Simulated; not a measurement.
# Simulated STM of Ir(110)-(2x1)-O added row, part 3 of 3

What would an STM show on Ir(110)-(2x1)-O added row at several biases?

Plane-wave DFT, r2SCAN, built-in PAW (the session's first sound run).

So far. Step 2 (Relaxing the slab): The work function of the upper face is 5.43 eV. Step 3 (Band densities for the images): Over the biases and setpoints the corrugation runs from 0.42 to 1.3 Å.

### 4. Varying the input

Level of this step: plane-wave DFT, r2SCAN, built-in PAW; Tersoff-Hamann images.

A run with a changed input: it repeats the earlier run that gave the images with kpoints.mp_grid.grid from [16, 12, 1] to [4, 3, 1]; its output block differs too.

File input.yaml:

```yaml
crystal:
  lattice:
    - [3.84, 0.0, 0.0]
    - [0.0, 5.4305800795, 0.0]
    - [0.0, 0.0, 22.5305800795]
  atoms:
    - { symbol: Ir, position: [0.0, 0.0, 0.3772650313] }
    - { symbol: Ir, position: [0.0, 0.5, 0.3772650313] }
    - { symbol: Ir, position: [0.5, 0.25, 0.4375229126] }
    - { symbol: Ir, position: [0.5, 0.75, 0.4375229126] }
    - { symbol: Ir, position: [0.0, 0.0, 0.4935270961] }
    - { symbol: Ir, position: [0.0, 0.5, 0.4957169959] }
    - { symbol: Ir, position: [0.5, 0.2512406412, 0.5534298691] }
    - { symbol: Ir, position: [0.5, 0.7487593588, 0.5534298691] }
    - { symbol: Ir, position: [0.0, 0.0, 0.6120842363] }
    - { symbol: O, position: [0.5, 0.0, 0.6419395113] }
kpoints:
  mp_grid: { grid: [4, 3, 1] }
hamiltonian:
  xc: r2scan
scf:
  occupations: { method: fermi_dirac, width: 0.05 }
  convergence: { dr2_threshold: 1.0e-09 }
  n_extra_bands: 22
efield:
  axis: 3
  dipole_correction: true
  ramp_position: 0.97
  ramp_width: 0.06
output:
  band_densities: [{ e_range: [-0.7, 0] }, { e_range: [0, 0.7] }]
  write_potential: true
  write_density: true
  volumetric_format: npy
```

The run is started by

```
dft run input.yaml --threads 4 --pin off --max-ram 6144MiB --backend cpu --events-out ev --progress --plain --runs-dir out
```

Numbers of over 12 decimals in the logs are rounded to 6 here.

What it wrote:

```text
[...]
Crystal: 10 atoms, lattice volume = 469.840 Å³
Basis set: ecut = 500 eV, 11835 PW (Γ), exchange–correlation on 120×160×720 points (64 copies of the dense FFT grid, shifted against one another)
Bands: 102, of which v1, the nominal top of the filled ones, is band 80 counted from 1 (79 counted from 0)
Symmetry: 4 space group operations
[...]
k-points: 6 of 12
[...]
SCF iter   1: F=—  HF=-108096.764635 eV  |F-HF|=—  |Δ(HF+E_count)|=         —  Δρ=1.03e-2  dr2=1.23e0  dr2_τ=3.60e-1  ethr=1.77e-3  p=-0.042 e·Å  D=-1.60e-2 V/Å  ΔV_dip=0.36 eV  dr2_dipole=2.41e-1  V_vac-E_F(+/−)=5.45/5.09 eV  ⟨swp⟩=8.2  Hψ=2745  notcnv=0  defer=20
[...]
SCF iter  17: F=-108097.006496 eV  HF=-108097.006496 eV  |F-HF|=7.57e-10  |Δ(HF+E_count)|=   1.12e-9  Δρ=2.12e-7  dr2=6.56e-10  dr2_τ=3.39e-11  ethr=1.00e-12  p=-0.061 e·Å  D=-2.33e-2 V/Å  ΔV_dip=0.53 eV  dr2_dipole=9.06e-11  V_vac-E_F(+/−)=5.49/4.97 eV  ⟨swp⟩=4.8  Hψ=1642  notcnv=0
SCF 1 converged in 17 iterations: F = -108097.006496 eV  dr2 = 6.56e-10
[...]
SCF converged after 17 iterations
[...]
Free energy (F): -108097.006496 eV
[...]
Internal energy: -108096.884928 eV  (E = F + TS)
E sigma→0 (E₀):  -108096.945712 eV
Entropy (-TS):   -0.121568 eV (-12.157 meV/atom)
Fermi energy:    3.272711 eV
Dipole field:    D = -0.023304 V/Å  (p = -0.060510 e·Å, saw-weighted, corrected)
Work function:   Φ+ = 5.4927 eV   Φ− = 4.9677 eV
[...]
--- Band table (eV; the first three rows and the last of 6) ---
  k-point 0: bands = [... 76 lower, 3.1738, 3.4431, 3.6630, 3.7221, 3.8220, 4.0056, 4.0569, 4.2019, ... 18 higher]
  k-point 1: bands = [... 76 lower, 2.8463, 2.9416, 3.0464, 3.2428, 3.4750, 3.5067, 3.6328, 3.7845, ... 18 higher]
  k-point 2: bands = [... 76 lower, 2.9100, 3.0522, 3.2980, 3.3546, 3.5835, 3.7996, 3.9474, 4.2557, ... 18 higher]
  k-point 5: bands = [... 76 lower, 2.4719, 2.8045, 2.8643, 3.0181, 3.1833, 3.3278, 3.4486, 3.6355, ... 18 higher]
--- Band densities, each state counted as filled ---
  window                                       electrons  max residual (eV)  cut levels
  e_range: [-0.7, 0]                            7.833333             2.8e-6           0
  e_range: [0, 0.7]                             8.000000             1.3e-4           0
```

Run time: 18 s. Hardware: 4 threads of AMD EPYC 9R14 (Zen 4), shared host; peak memory 2.1 GiB.

```
                                    quantity  this run  earlier run  difference
              work function, upper face (eV)     5.493        5.427       0.066
              work function, lower face (eV)     4.968        4.967      4.1e-4
               dipole along the normal (e·Å)  -0.06051     -0.05300     -0.0075
              decay constant at -0.7 V (Å⁻¹)     1.405        1.417      -0.012
corrugation at -0.7 V, setpoint from 3 Å (Å)     1.022       0.9481       0.074
              decay constant at +0.7 V (Å⁻¹)     1.343        1.351     -0.0083
corrugation at +0.7 V, setpoint from 3 Å (Å)     1.613        1.216        0.40
```

What moves beyond 0.01 in its unit (for the dipole 0.5 % and 5e-5 e·Å, for corrugations under 0.1 Å a tenth of their size): corrugation at +0.7 V, setpoint from 3 Å (+0.397 Å), dipole along the normal (-0.00751 e·Å), corrugation at -0.7 V, setpoint from 3 Å (+0.0742 Å), work function, upper face (+0.0656 eV) and decay constant at -0.7 V (-0.012 Å⁻¹).

The change shows in the results, which are not taken further.

### 5. The same run with other settings

An input spoilt on purpose, to show how the run answers: it repeats the earlier run that gave the images with efield.amplitude to 0 and efield.dipole_correction from true to false, and scf.max_iter set to 100; its output block differs too.

input.yaml, as its differences from that of step 4:

```diff
@@ -17,3 +17,3 @@
 kpoints:
-  mp_grid: { grid: [4, 3, 1] }
+  mp_grid: { grid: [16, 12, 1] }
 hamiltonian:
@@ -24,7 +24,9 @@
   n_extra_bands: 22
+  max_iter: 100
 efield:
   axis: 3
-  dipole_correction: true
+  dipole_correction: false
   ramp_position: 0.97
   ramp_width: 0.06
+  amplitude: 0
 output:
```

What it wrote:

```text
Error: invalid value for `efield.amplitude`: is zero with dipole_correction: false — the section would apply nothing; set a non-zero amplitude, enable dipole_correction, or remove the block
```

Wall time 0.03 s (4 threads); peak memory 0.037 GiB.

The program refused the input before any cycle.

The program's message: “Error: invalid value for `efield.amplitude`: is zero with dipole_correction: false — the section would apply nothing; set a non-zero amplitude, enable dipole_correction, or remove the block”

The fault put into the input: a field block that applies nothing.

### 6. What came out

| Item | Value |
| --- | --- |
| work function | 5.43 eV |
| filled states, sample bias -0.2 V, setpoint the mean density at 3 Å | corrugation 1.3 Å, highest over Ir |
| filled states, sample bias -0.2 V, setpoint the mean density at 5 Å | corrugation 0.78 Å, highest over Ir |
| filled states, sample bias -0.7 V, setpoint the mean density at 3 Å | corrugation 0.95 Å, highest over Ir |
| filled states, sample bias -0.7 V, setpoint the mean density at 5 Å | corrugation 0.51 Å, highest over Ir |
| filled states, sample bias -1.5 V, setpoint the mean density at 3 Å | corrugation 0.97 Å, highest over Ir |
| filled states, sample bias -1.5 V, setpoint the mean density at 5 Å | corrugation 0.49 Å, highest over Ir |
| empty states, sample bias +0.2 V, setpoint the mean density at 3 Å | corrugation 1.1 Å, highest over Ir |
| empty states, sample bias +0.2 V, setpoint the mean density at 5 Å | corrugation 0.62 Å, highest over Ir |
| empty states, sample bias +0.7 V, setpoint the mean density at 3 Å | corrugation 1.2 Å, highest over Ir |
| empty states, sample bias +0.7 V, setpoint the mean density at 5 Å | corrugation 0.58 Å, highest over Ir |
| empty states, sample bias +1.5 V, setpoint the mean density at 3 Å | corrugation 1.0 Å, highest over Ir |
| empty states, sample bias +1.5 V, setpoint the mean density at 5 Å | corrugation 0.42 Å, highest over Ir |

What this shows: The bright spots lie over Ir in the filled states and over Ir in the empty states, with corrugations from 0.42 to 1.3 Å. Between 3 and 5 Å the density falls as exp(−2κz) with κ from 1.24 to 1.43 Å⁻¹, so the current drops by a factor of 12 to 17 per ångström. The Tersoff-Hamann model takes an s-wave tip and leaves out forces between tip and sample. The in-plane cell was held at the value typed in, not relaxed. Spin-orbit coupling is left out, which matters for the bands of elements this heavy.

[Logs are printed without paths, hosts, clocks, repeated set-up lines and the standing remarks that a program may print on its own settings, such as how far it seeks lower states.]

[Hosts, paths, dates, database ids (printed as entryN), source tags and the programs' standing remarks are cut or masked in the printed files.]
